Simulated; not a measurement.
# GeCl2 (built on the sites of a database entry of GeI2): phonon inputs changed, part 2 of 2

Wanted: the effect of changed and faulty phonon settings on GeCl2 (built on the sites of a database entry of GeI2).

DFT PBEsol, scalar-relativistic, plane waves, PAW.

So far. Step 2 (Modes at Γ): Before it was imposed, the acoustic sum rule was missed by 2.8e-4 eV/Å² and the charge sum rule by 0.0012 e. Small misses are needed for a sound result but don't prove that mesh and cutoff are converged. The lowest optical mode is real, 82.3 cm⁻¹. Step 3 (The dispersion): Symmetry leaves 3 wavevectors to solve. The lowest mode among them, the acoustic zeros apart, lies at q = (0.333, 0.333, 0) and is imaginary, 116.6i cm⁻¹, so the energy falls along it.

The structure was built from a prototype and need not be the compound's stable phase.

## (4) Test: the unrelaxed cell

The change under test: the unrelaxed cell. Away from rest the second derivatives are not those of a minimum. Against the base run the input also has a 2×2×1 q mesh, its own field response in place of the typed tensors and a cap on SCF iterations.

input.yaml

```yaml
crystal:
  lattice:
    - [3.50829, 0.0, 0.0]
    - [-1.75415, 3.03827, 0.0]
    - [0.0, 0.0, 5.68292]
  atoms:
    - { symbol: Ge, position: [0.0, 0.0, 0.0] }
    - { symbol: Cl, position: [0.3333333333, 0.6666666667, 0.25] }
    - { symbol: Cl, position: [0.3333333333, 0.6666666667, 0.75] }
kpoints:
  mp_grid: { grid: [6, 6, 4] }
hamiltonian:
  xc: pbesol
scf:
  occupations: { method: fixed }
  max_iter: 80
output:
  eigenvalues: true
phonons:
  method: dfpt
  dielectric: true
  rigid_motions: translations
  qmesh: [2, 2, 1]
  temperatures: { t_max: 1000, t_step: 50 }
  qpath:
    path:
      - [[0.0, 0.0, 0.0], [0.5, 0.0, 0.0], [0.33333333, 0.33333333, 0.0], [0.0, 0.0, 0.0], [0.0, 0.0, 0.5], [0.5, 0.0, 0.5], [0.33333333, 0.33333333, 0.5], [0.0, 0.0, 0.5]]
      - [[0.5, 0.0, 0.5], [0.5, 0.0, 0.0]]
      - [[0.33333333, 0.33333333, 0.5], [0.33333333, 0.33333333, 0.0]]
    npoints: 10
```

Started as:

```
dft run input.yaml --threads 4 --pin off --max-ram 7168MiB --backend cpu --events-out ev --progress --plain --runs-dir out
```

Numbers of over 12 decimals in the logs are rounded to 6 here.

The program printed:

```text
[...]
Crystal: 3 atoms, lattice volume = 60.575 Å³
Basis set: ecut = 420 eV, 1165 PW (Γ), exchange–correlation on 48×48×80 points (8 copies of the dense FFT grid, shifted against one another)
Bands: 18, of which v1, the nominal top of the filled ones, is band 14 counted from 1 (13 counted from 0)
Symmetry: 12 space group operations
k-points: 47 of 144 (irreducible under 2 space group operations, time reversal used)
[...]
SCF iter   1: F=—  HF=-6375.953988 eV  |F-HF|=—  |Δ(HF+E_count)|=         —  Δρ=6.97e-3  dr2=5.28e-2  ethr=1.77e-3  ⟨swp⟩=4.9  Hψ=3763  notcnv=0  defer=80
[...]
SCF iter   9: F=-6375.939422 eV  HF=-6375.939422 eV  |F-HF|=2.73e-12  |Δ(HF+E_count)|=  2.16e-10  Δρ=8.10e-8  dr2=4.44e-12  ethr=1.00e-12  ⟨swp⟩=8.1  Hψ=4987  notcnv=0
SCF 1 converged in 9 iterations: F = -6375.939422 eV  dr2 = 4.44e-12
[...]
DFPT response loops at Γ: preconditioner auto → Resta (q_TF=auto, 2.399 Å⁻¹)  ε∞=6.3 (no band partly filled); β = 1.00, the filter's whole step (`scf.mixing.beta` (0.50) is not read by the response loops at its default; to damp them type it under 1.00, their step now; it binds the ground state too); Broyden in place of MSR1
[...]
Bands: 15, of which v1, the nominal top of the filled ones, is band 14 counted from 1 (13 counted from 0)
k-points: 90 of 600 (irreducible under 4 space group operations, time reversal used)
[...]
Eigensolver: Dense (90 Hₖ)
SCF iter   1: F=—  HF=-6375.936353 eV  |F-HF|=—  |Δ(HF+E_count)|=         —  Δρ=1.48e-4  dr2=4.06e-6  ethr=1.00e-1
[...]
SCF iter   4: F=-6375.936354 eV  HF=-6375.936354 eV  |F-HF|=1.82e-9  |Δ(HF+E_count)|=   6.14e-8  Δρ=4.05e-6  dr2=7.47e-9  ethr=4.96e-10
SCF 1 converged in 4 iterations: F = -6375.936354 eV  dr2 = 7.47e-9
[...]
WARN: field response: ε∞ stands inside a basis, on 10×10×6 points; the force constants stand on the 6×6×4 k-mesh, whose period is 13.20 times the interband length at k = (0.1667, 0.1667, -0.5000), direct gap 3.100 eV, under 14: take them and everything formed from them as unconverged, and compare with a denser kpoints.mp_grid
[...]
SCF converged after 9 iterations
Free energy (F): -6375.939422 eV
[...]
Internal energy: -6375.939422 eV  (E = F + TS)
E sigma→0 (E₀):  -6375.939422 eV
Fermi energy:    6.911125 eV
[...]
--- Band table (eV; the first three rows and the last of 47) ---
  k-point 0: bands = [... 10 lower, 4.4955, 4.4955, 4.8735, 5.2677, 10.1185, 10.3431, 10.3431, 13.8723]
  k-point 1: bands = [... 10 lower, 3.6599, 4.3533, 4.3533, 5.7690, 9.7718, 10.4153, 10.4153, 14.7101]
  k-point 2: bands = [... 10 lower, 3.4801, 4.1791, 4.1791, 5.9587, 9.4695, 10.4871, 10.4871, 16.0115]
  k-point 46: bands = [... 10 lower, 1.4304, 3.2299, 4.8577, 6.3384, 9.3317, 11.3731, 11.5671, 14.3168]
[...]
ASR residual: 3.613e-5 → 0.000e0 eV/Å²; symmetrization residual: 1.610e-4 eV/Å²
  ASR residual per site (eV/Å²): 3.41e-5 3.61e-5 3.61e-5
  Γ frequencies (cm⁻¹): 0.00 0.00 0.00 140.75 140.75 171.21 171.21 319.57 373.29
  ε∞ (high-frequency dielectric tensor):
        6.357656    -0.000000     0.000000
       -0.000000     6.357656     0.000000
        0.000000     0.000000     4.575332
  ε⁰ (static dielectric tensor: ions relaxed, cell fixed):
       19.083041    -0.000000     0.000000
       -0.000000    19.083041    -0.000000
        0.000000    -0.000000     5.215531
  ε⁰ − ε∞ (ionic part):
       12.725385    -0.000000     0.000000
       -0.000000    12.725385    -0.000000
        0.000000    -0.000000     0.640199
[...]
Born effective charges Z* (e; rows j = field, columns β = displacement):
    site 0:
         4.05900   -0.00000    0.00000
        -0.00000    4.05900    0.00000
         0.00000    0.00000    1.69928
    site 1:
        -2.02950    0.00000    0.00000
         0.00000   -2.02950    0.00000
        -0.00000    0.00000   -0.84964
    site 2:
        -2.02950    0.00000   -0.00000
         0.00000   -2.02950   -0.00000
         0.00000   -0.00000   -0.84964
  Z* charge neutrality: 3.578e-3 e pre-enforcement
  solved inside a basis spanned on kpoints, on 10×10×6 k-points, its susceptibility summed on 12×12×6: ε∞ is read to err by 1.9e-2, Z* by 1.6e-2 e (field_mesh: kpoints solves on kpoints); Z* is corrected for what the basis lacks
  optical modes at Γ without the LO–TO term, one row a degenerate level:
      ω (cm⁻¹)  modes    IR ((D/Å)²/amu)
        140.75      2             0.0000
        171.21      2            21.1890
        319.57      1             1.8568
        373.29      1             0.0000
  optical modes at Γ + LO–TO along q̂ = [1.0000, 0.0000, 0.0000]:
      ω (cm⁻¹)  modes    IR ((D/Å)²/amu)
        140.75      2             0.0000
        171.21      1            10.5945
        296.63      1            10.5945
        319.57      1             1.8568
        373.29      1             0.0000
  optical modes at Γ + LO–TO along q̂ = [0.0000, 1.0000, 0.0000]:
      ω (cm⁻¹)  modes    IR ((D/Å)²/amu)
        140.75      2             0.0000
        171.21      1            10.5945
        296.63      1            10.5945
        319.57      1             1.8568
        373.29      1             0.0000
  optical modes at Γ + LO–TO along q̂ = [0.0000, 0.0000, 1.0000]:
      ω (cm⁻¹)  modes    IR ((D/Å)²/amu)
        140.75      2             0.0000
        171.21      2            21.1890
        341.19      1             1.8568
        373.29      1             0.0000
--- Phonons (arbitrary-q DFPT): 2 irreducible q on the 2×2×1 mesh ---
[...]
interpolated dispersion: 94 rows × 9 modes
[...]
```

Elapsed: 36 s, on 4 threads of Arm Neoverse V1, shared host; peak memory 0.68 GiB.

The run finished. A setting was moved off its sound value on purpose, so it serves as a test and not as the result.

The fault put into the input: phonons at the unrelaxed input cell.

## (5) Test: Fermi-Dirac smearing 0.025 eV

The change under test: Fermi-Dirac smearing 0.025 eV. Smearing changes how the states near the Fermi level or the gap screen a displacement. Against the base run the input also has a 2×2×1 q mesh and no typed dielectric and Born tensors.

input.yaml

```yaml
crystal:
  lattice:
    - [3.7024191924, 3.0466e-06, 0.0]
    - [-1.8512122346, 3.2063875528, 0.0]
    - [0.0, 0.0, 7.3641441205]
  atoms:
    - { symbol: Ge, position: [0.0, 0.0, 0.0] }
    - { symbol: Cl, position: [0.3333333333, 0.6666666667, 0.2215511857] }
    - { symbol: Cl, position: [0.3333333333, 0.6666666667, 0.7784488143] }
kpoints:
  mp_grid: { grid: [6, 6, 4] }
hamiltonian:
  xc: pbesol
scf:
  occupations: { method: fermi_dirac, width: 0.025 }
output:
  eigenvalues: true
phonons:
  method: dfpt
  qmesh: [2, 2, 1]
  temperatures: { t_max: 1000, t_step: 50 }
  qpath:
    path:
      - [[0.0, 0.0, 0.0], [0.5, 0.0, 0.0], [0.33333333, 0.33333333, 0.0], [0.0, 0.0, 0.0], [0.0, 0.0, 0.5], [0.5, 0.0, 0.5], [0.33333333, 0.33333333, 0.5], [0.0, 0.0, 0.5]]
      - [[0.5, 0.0, 0.5], [0.5, 0.0, 0.0]]
      - [[0.33333333, 0.33333333, 0.5], [0.33333333, 0.33333333, 0.0]]
    npoints: 10
```

The program printed:

```text
[...]
Crystal: 3 atoms, lattice volume = 87.423 Å³
Basis set: ecut = 420 eV, 1741 PW (Γ), exchange–correlation on 50×50×100 points (8 copies of the dense FFT grid, shifted against one another)
Bands: 18, of which v1, the nominal top of the filled ones, is band 14 counted from 1 (13 counted from 0)
Symmetry: 12 space group operations
k-points: 21 of 144 (time reversal used)
[...]
SCF iter   1: F=—  HF=-6377.035745 eV  |F-HF|=—  |Δ(HF+E_count)|=         —  Δρ=4.30e-3  dr2=2.35e-2  ethr=1.77e-3  ⟨swp⟩=6.5  Hψ=1906  notcnv=0
[...]
SCF iter   9: F=-6377.028267 eV  HF=-6377.028267 eV  |F-HF|=2.18e-11  |Δ(HF+E_count)|=   1.52e-9  Δρ=1.06e-7  dr2=9.03e-12  ethr=1.00e-12  ⟨swp⟩=4.9  Hψ=1970  notcnv=0
SCF 1 converged in 9 iterations: F = -6377.028267 eV  dr2 = 9.03e-12
[...]
WARN: eigensolver did not converge in 5 slots of this pass, the one above among them; of largest residual over every band (k=20): 1 band(s) unlocked (lowest unlocked band 17, counted from 0; max residual 8.14e-3 eV among the unlocked bands, 8.14e-3 eV over every band); of lowest unlocked band (k=2): band 17
[...]
SCF converged after 9 iterations
Free energy (F): -6377.028267 eV
[...]
Internal energy: -6377.028267 eV  (E = F + TS)
E sigma→0 (E₀):  -6377.028267 eV
Fermi energy:    3.166912 eV
[...]
--- Band table (eV; the first three rows and the last of 21) ---
  k-point 0: bands = [... 10 lower, 0.1356, 0.6820, 0.6820, 1.0346, 5.3262, 6.1293, 6.1293, 9.1670]
  k-point 1: bands = [... 10 lower, 0.1426, 0.6729, 0.6729, 1.2173, 5.2140, 6.1340, 6.1340, 9.5165]
  k-point 2: bands = [... 10 lower, 0.1498, 0.6636, 0.6636, 1.3605, 5.1091, 6.1387, 6.1387, 9.9383]
  k-point 20: bands = [... 10 lower, -1.5765, -0.7207, 0.4727, 1.6502, 4.6091, 6.9811, 6.9964, 11.2987]
[...]
ASR residual: 2.463e-4 → 0.000e0 eV/Å²; symmetrization residual: 3.443e-6 eV/Å²
  ASR residual per site (eV/Å²): 6.13e-5 2.46e-4 2.46e-4
  Γ frequencies (cm⁻¹): 0.00 0.00 0.00 82.32 82.32 103.29 103.29 231.67 266.12
--- Phonons (arbitrary-q DFPT): 2 irreducible q on the 2×2×1 mesh ---
[...]
interpolated dispersion: 93 rows × 9 modes
[...]
```

Elapsed: 29 s, on 4 threads; peak memory 0.64 GiB; 1.8 min of CPU time.

Numbers from this step:

| Property | Result |
| --- | --- |
| sum-rule residual before enforcement | 2.46e-4 eV/Å² |
| lowest mode on the q mesh (acoustic modes at Γ apart) | -63.86 cm⁻¹ |

Frequencies (cm⁻¹) solved at each irreducible wavevector; negative means imaginary. Frequencies by wavevector, by row:

| q in reciprocal lattice units | star | mode 1 | mode 2 | mode 3 | mode 4 | mode 5 | mode 6 | mode 7 | mode 8 | mode 9 |
| --- | --- | --- | --- | --- | --- | --- | --- | --- | --- | --- |
| 0 0 0 | 1 | 0 | 0 | 0 | 82.3 | 82.3 | 103.3 | 103.3 | 231.7 | 266.1 |
| 0 -0.5 0 | 3 | -63.9 | -50.7 | 77.7 | 78.9 | 123.5 | 132.6 | 179.7 | 185.4 | 229.8 |

Without the LO-TO term. Patterns of degenerate modes are one choice out of their space. Modes at Γ, with each element's share of the kinetic energy:

| mode | frequency (cm⁻¹) | symmetry | Ge % | Cl % |
| --- | --- | --- | --- | --- |
| 1 | 0.0 | acoustic | 51 | 49 |
| 2 | 0.0 | acoustic | 51 | 49 |
| 3 | 0.0 | acoustic | 51 | 49 |
| 4 | 82.3 | E' | 49 | 51 |
| 5 | 82.3 | E' | 49 | 51 |
| 6 | 103.3 | E'' | 0 | 100 |
| 7 | 103.3 | E'' | 0 | 100 |
| 8 | 231.7 | A1' | 0 | 100 |
| 9 | 266.1 | A2'' | 49 | 51 |

With Fermi-Dirac smearing 0.025 eV the modes at Γ move by less than 0.1 cm⁻¹. The gap is many times the width, so the smearing changes the occupations by next to nothing.

## (6) Test: spin polarisation on

The change under test: spin polarisation on. A non-magnetic cell should fall back to the same result. Against the base run the input also has no typed dielectric and Born tensors, no q mesh and Gaussian smearing of 0.05 eV.

input.yaml

```yaml
crystal:
  lattice:
    - [3.7024191924, 3.0466e-06, 0.0]
    - [-1.8512122346, 3.2063875528, 0.0]
    - [0.0, 0.0, 7.3641441205]
  atoms:
    - { symbol: Ge, position: [0.0, 0.0, 0.0], spin: 1.0 }
    - { symbol: Cl, position: [0.3333333333, 0.6666666667, 0.2215511857] }
    - { symbol: Cl, position: [0.3333333333, 0.6666666667, 0.7784488143] }
kpoints:
  mp_grid: { grid: [6, 6, 4] }
hamiltonian:
  xc: pbesol
scf:
  occupations: { method: gaussian, width: 0.05 }
output:
  eigenvalues: true
  populations: true
magnetization:
  spin_polarized: true
phonons:
  method: dfpt
```

The program printed:

```text
[...]
Crystal: 3 atoms, lattice volume = 87.423 Å³
Basis set: ecut = 420 eV, 1741 PW (Γ), exchange–correlation on 50×50×100 points (8 copies of the dense FFT grid, shifted against one another)
Bands: 19, of which v1, the nominal top of the filled ones, is band 14 counted from 1 (13 counted from 0)
Symmetry: 12 space group operations
[...]
k-points: 21 of 144 (time reversal used)
[...]
Starting moments: Σ|m| = 1 μB on 1 of 3 sites
[...]
SCF 1 converged in 15 iterations: F = -6377.028267 eV  dr2 = 1.65e-11
[...]
Bands: 18, of which v1, the nominal top of the filled ones, is band 14 counted from 1 (13 counted from 0)
k-points: 47 of 144 (irreducible under 2 space group operations, time reversal used)
[...]
Stability of the state it starts from, as read at its close in the collinear treatment: not read negative (Ritz values of 1 − χ₀K, real part plus size of imaginary part, from 0.76 to 0.87, by its mixing steps under the symmetry group of the SCF that read it); its run was given moments
iter 1 solved again at ethr=5.42e-7 eV; its pass at ethr=3.10e-3 eV (dr2=1.52e-4 eV) is discarded
SCF iter   1: F=—  HF=-6377.028269 eV  |F-HF|=—  |Δ(HF+E_count)|=         —  Δρ=7.92e-7 (↑7.92e-7 ↓7.92e-7)  dr2=1.21e-9  dr2_m=0.00e0  M=0.000 μB ∫|m|=0.000 μB  β_m=0.30  ethr=5.42e-7  ⟨swp⟩=3.1  Hψ=6315  notcnv=0
eigensolver tolerance schedule: the retry pair's looser diagonalisation over-reported the residual by 125539.27 of it (diagonalisation noise at an unbounded share of the residual, at the tolerance the schedule requests for it); recorded, not acted on — ethr = c·dr2/N_el stays at c = 1.0e-1
[...]
spin=Collinear: Resta preconditioning applied to the charge; magnetization (m = ρ↑ − ρ↓) channel mixes plain (no charge-response kernel on spin).
SCF iter   2: F=—  HF=-6377.028267 eV  |F-HF|=—  |Δ(HF+E_count)|=   1.75e-6  Δρ=3.44e-7 (↑3.44e-7 ↓3.44e-7)  dr2=2.07e-10  dr2_m=0.00e0  M=0.000 μB ∫|m|=0.000 μB  β_m=0.25  ethr=4.31e-12  ⟨swp⟩=4.0  Hψ=2452  notcnv=0
[...]
SCF iter   5: F=-6377.028267 eV  HF=-6377.028267 eV  |F-HF|=1.09e-11  |Δ(HF+E_count)|=  3.64e-12  Δρ=7.11e-8 (↑7.11e-8 ↓7.11e-8)  dr2=9.79e-12  dr2_m=0.00e0  M=0.000 μB ∫|m|=0.000 μB  ethr=1.00e-12  ⟨swp⟩=4.8  Hψ=3011  notcnv=0
SCF 2 converged in 5 iterations: F = -6377.028267 eV  dr2 = 9.79e-12
[...]
SCF converged after 5 iterations
Magnetization: 0.0000 μB (14.0000 up, 14.0000 down)
Absolute magnetization: 0.0000 μB (∫|ρ↑−ρ↓|)
[...]
Per-site moments (μB) at R_I (Å): [(0.0, 1.109250), (0.0, 1.109250), (0.0, 1.109250)]
Free energy (F): -6377.028267 eV
[...]
Internal energy: -6377.028267 eV  (E = F + TS)
E sigma→0 (E₀):  -6377.028267 eV
Fermi energy:    3.155025 eV
[...]
--- Band table (eV; the first three rows and the last of 94) ---
  k-point 0 ↑: bands = [... 10 lower, 0.1356, 0.6820, 0.6820, 1.0346, 5.3262, 6.1293, 6.1293, 9.1670]
  k-point 1 ↑: bands = [... 10 lower, 0.1426, 0.6729, 0.6729, 1.2173, 5.2140, 6.1340, 6.1340, 9.5165]
  k-point 2 ↑: bands = [... 10 lower, 0.1498, 0.6636, 0.6636, 1.3604, 5.1091, 6.1386, 6.1386, 9.9383]
  k-point 46 ↓: bands = [... 10 lower, -1.3246, -0.1672, 0.5455, 1.5312, 4.7527, 6.4360, 6.6785, 10.3618]
[...]
ASR residual: 2.952e-4 → 0.000e0 eV/Å²; symmetrization residual: 1.123e-4 eV/Å²
  ASR residual per site (eV/Å²): 7.09e-5 2.95e-4 2.95e-4
  Γ frequencies (cm⁻¹): 0.00 0.00 0.00 82.33 82.33 103.29 103.29 231.67 266.12
  non-analytic LO–TO correction: not included (Born effective charges unavailable; polar crystals: no LO–TO splitting at Γ)
--- Löwdin populations: 3 sites ---
  site symbol       q [e]    m [muB]
     0     Ge     13.5023     0.0000
     1     Cl      7.2035     0.0000
     2     Cl      7.2035     0.0000
  spilling = 0.003239 (of n_electrons = 28.000000)
```

The job ended after 25 s (4 threads; peak memory 0.71 GiB).

This step gave:

```yaml
gap_by_spin: 2.638, 2.638 eV
sum_rule_residual_before_enforcement: 2.95e-4 eV/Å²
lowest_optical_zone_centre_mode: 82.33 cm⁻¹
```

Without the LO-TO term. Patterns of degenerate modes are one choice out of their space. The modes at Γ (shares of kinetic energy by element, %):

| mode | frequency (cm⁻¹) | symmetry | Ge % | Cl % |
| --- | --- | --- | --- | --- |
| 1 | 0.0 | acoustic | 51 | 49 |
| 2 | 0.0 | acoustic | 51 | 49 |
| 3 | 0.0 | acoustic | 51 | 49 |
| 4 | 82.3 | E' | 49 | 51 |
| 5 | 82.3 | E' | 49 | 51 |
| 6 | 103.3 | E'' | 0 | 100 |
| 7 | 103.3 | E'' | 0 | 100 |
| 8 | 231.7 | A1' | 0 | 100 |
| 9 | 266.1 | A2'' | 49 | 51 |

With spin polarisation on the modes at Γ move by less than 0.1 cm⁻¹.

## (7) Summary of results

```
highest optical mode at the zone centre (no LO-TO term), base                          : 266 cm⁻¹
lowest optical zone-centre mode, base                                                  : 82.3 cm⁻¹
highest optical mode at the zone centre (no LO-TO term), Fermi-Dirac smearing 0.025 eV : 266 cm⁻¹
lowest optical zone-centre mode, Fermi-Dirac smearing 0.025 eV                         : 82.3 cm⁻¹
highest optical mode at the zone centre (no LO-TO term), spin polarisation on          : 266 cm⁻¹
lowest optical zone-centre mode, spin polarisation on                                  : 82.3 cm⁻¹
```

Of the tests that ran, the largest move (141.6 cm⁻¹) comes with the unrelaxed cell. With the unrelaxed cell the modes at Γ move by up to 141.6 cm⁻¹, and the result is not to be trusted. With Fermi-Dirac smearing 0.025 eV the modes at Γ move by less than 0.1 cm⁻¹. The gap is many times the width, so the smearing changes the occupations by next to nothing. With spin polarisation on the modes at Γ move by less than 0.1 cm⁻¹. The base run itself has imaginary modes: it ran to its end, but the structure is not a minimum. The q mesh is too sparse to interpolate, so only the solved wavevectors are given. The program warns that the interpolation holds no quadrupole term, so branches close to Γ can be off in this crystal. The starting cell was built on a prototype and not taken from a measurement, so the phase need not exist. These are harmonic frequencies at zero temperature: anharmonic shifts, linewidths and thermal expansion are left out.

[Logs are printed without paths, hosts, clocks, repeated set-up lines and the standing remarks that a program may print on its own settings, such as how far it seeks lower states.]

[Hosts, paths, dates, database ids (printed as entryN), source tags and the programs' standing remarks are cut or masked in the printed files.]
